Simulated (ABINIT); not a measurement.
```
! title: Al3Os (Pm-3m): zone-centre phonons
! method: DFT PBEsol, scalar-relativistic, plane waves, PseudoDojo stringent norm-conserving pseudopotentials
! program: ABINIT 10.8.3
! settings of one run: cutoff 33 Ha, 8×8×8 k-mesh, nonlocal form spherical harmonics, fermi-dirac occupations, smearing width 0.01 Ha, q point (0, 0, 0), tolvrs 1.00e-10
! notes: The structure was built from a prototype and need not be the compound’s stable phase. Spin-orbit coupling is left out, which can matter for the heavy elements here. In a metal the frequencies hang on the k mesh and the smearing, most of all near Kohn anomalies. The runs are without spin polarisation, although the cell has an odd electron count or an open d or f shell, so a magnetic state was not tested.
! space group after relaxation: Pm-3m
! volume per atom: 14.2 Å³
! highest optical zone-centre mode (no LO-TO term): 374.8 cm⁻¹
! lowest optical zone-centre mode: 153.7 cm⁻¹
! imaginary optical modes at the zone centre (no q mesh in this session): none
CELL_PARAMETERS angstrom
3.84793 0.00000 0.00000
0.00000 3.84793 0.00000
0.00000 0.00000 3.84793
ATOMIC_POSITIONS crystal
Os 0.00000 0.00000 0.00000
Al 0.00000 0.50000 0.50000
Al 0.50000 0.00000 0.50000
Al 0.50000 0.50000 0.00000
```

Wall times in the study that this comes from, which may hold more runs than are used here (ABINIT, PBEsol, Al3Os, 4 atoms), on shared hosts:

| run | k-mesh | cutoff | hardware | wall time |
| --- | --- | --- | --- | --- |
| single point | 4×4×4 | 33 Ha | 4 MPI ranks of Arm Neoverse V2 | 6.9 s |
| relax cell and atoms | 4×4×4 | 33 Ha | 4 MPI ranks of Arm Neoverse V2 | 38 s |
| relax cell and atoms | 8×8×8 | 41 Ha | 4 MPI ranks of Arm Neoverse V2 | 1.8 min |
| single point | 8×8×8 | 33 Ha | 4 MPI ranks of Arm Neoverse V2 | 22 s |
| zone-centre linear response | 8×8×8 | 33 Ha | 4 MPI ranks of Arm Neoverse V2 | 2.3 min |
| zone-centre analysis | 8×8×8 | 33 Ha | 1 thread of Arm Neoverse V2 | 0.51 s |

Each time is that of one step. Some steps read the files of earlier runs, which need not all be listed here.

[Host names and launcher messages were left out of these logs when they were recorded.]

[Logs are printed without paths, hosts, clocks, repeated set-up lines and the standing remarks that a program may print on its own settings, such as how far it seeks lower states.]

[Hosts, paths, dates, database ids (printed as entryN), source tags and the programs' standing remarks are cut or masked in the printed files.]
